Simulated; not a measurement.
Records of electronic-structure calculations.

## Si (Fd-3m):C_Si (0), core-level shifts

The cell holds 64 atoms: 63 Si and 1 C. Its edges and angles: a = 10.939 Å, b = 10.939 Å, c = 10.939 Å, α = 90.0°, β = 90.0°, γ = 90.0°. It derives from Si (space group Fd-3m). Nearest the centre at fractional (0.500, 0.500, 0.500): C57 at 0.00 Å, Si16 at 2.03 Å, Si61 at 2.03 Å, Si23 at 2.04 Å, Si38 at 2.04 Å, Si27 at 3.77 Å, Si58 at 3.77 Å, Si42 at 3.77 Å.

* method: plane-wave PAW DFT, PBE; core-level binding energies by total-energy differences with a full core hole, atom by atom; PAW set soft_1
* program: unnamed code
* settings: cutoff 420 eV, 1×1×1 k-mesh, smearing width 0.01 eV, host energy dense -635.811 eV/atom, host miss at planned k 0.103723 eV/atom, planned k 1x1x1 Gamma-centred, labelled Si_a: 0, C_b: 56, Si_c: 15, Si_d: 26, Si_e: 30, Si_f: 48, PAW set soft 1, cell from the host's, relaxed in a run of its own
* cost: 1 run, 2.1 min in all on 4 threads of Arm Neoverse V1, shared host (the runs of this entry)
* notes: One k-point samples the zone, so gaps and level spacings can miss the band edges. Limits: sampling at the zone centre alone can move energies of charged and open-shell states by tenths of an eV or more in cells of this size; PBE makes the gap too small and tends to spread out bound carriers.
* shift of Si 2p on Si16, 2.0 Å from the centre: +0.60 eV
* shift of Si 2p on Si27, 3.8 Å from the centre: +0.05 eV
* shift of Si 2p on Si31, 4.5 Å from the centre: -0.04 eV
* shift of Si 2p on Si49, 5.5 Å from the centre: -0.01 eV

The largest shift is +0.60 eV, on Si16: a higher binding energy, as for an atom that has lost valence charge or screens less. Total-energy differences hold the final-state screening. The far atom is only some ångströms off, so it stands for the bulk roughly; holes see their images.

[Hosts, paths, dates, database ids (printed as entryN), source tags and the programs' standing remarks are cut or masked in the printed files.]
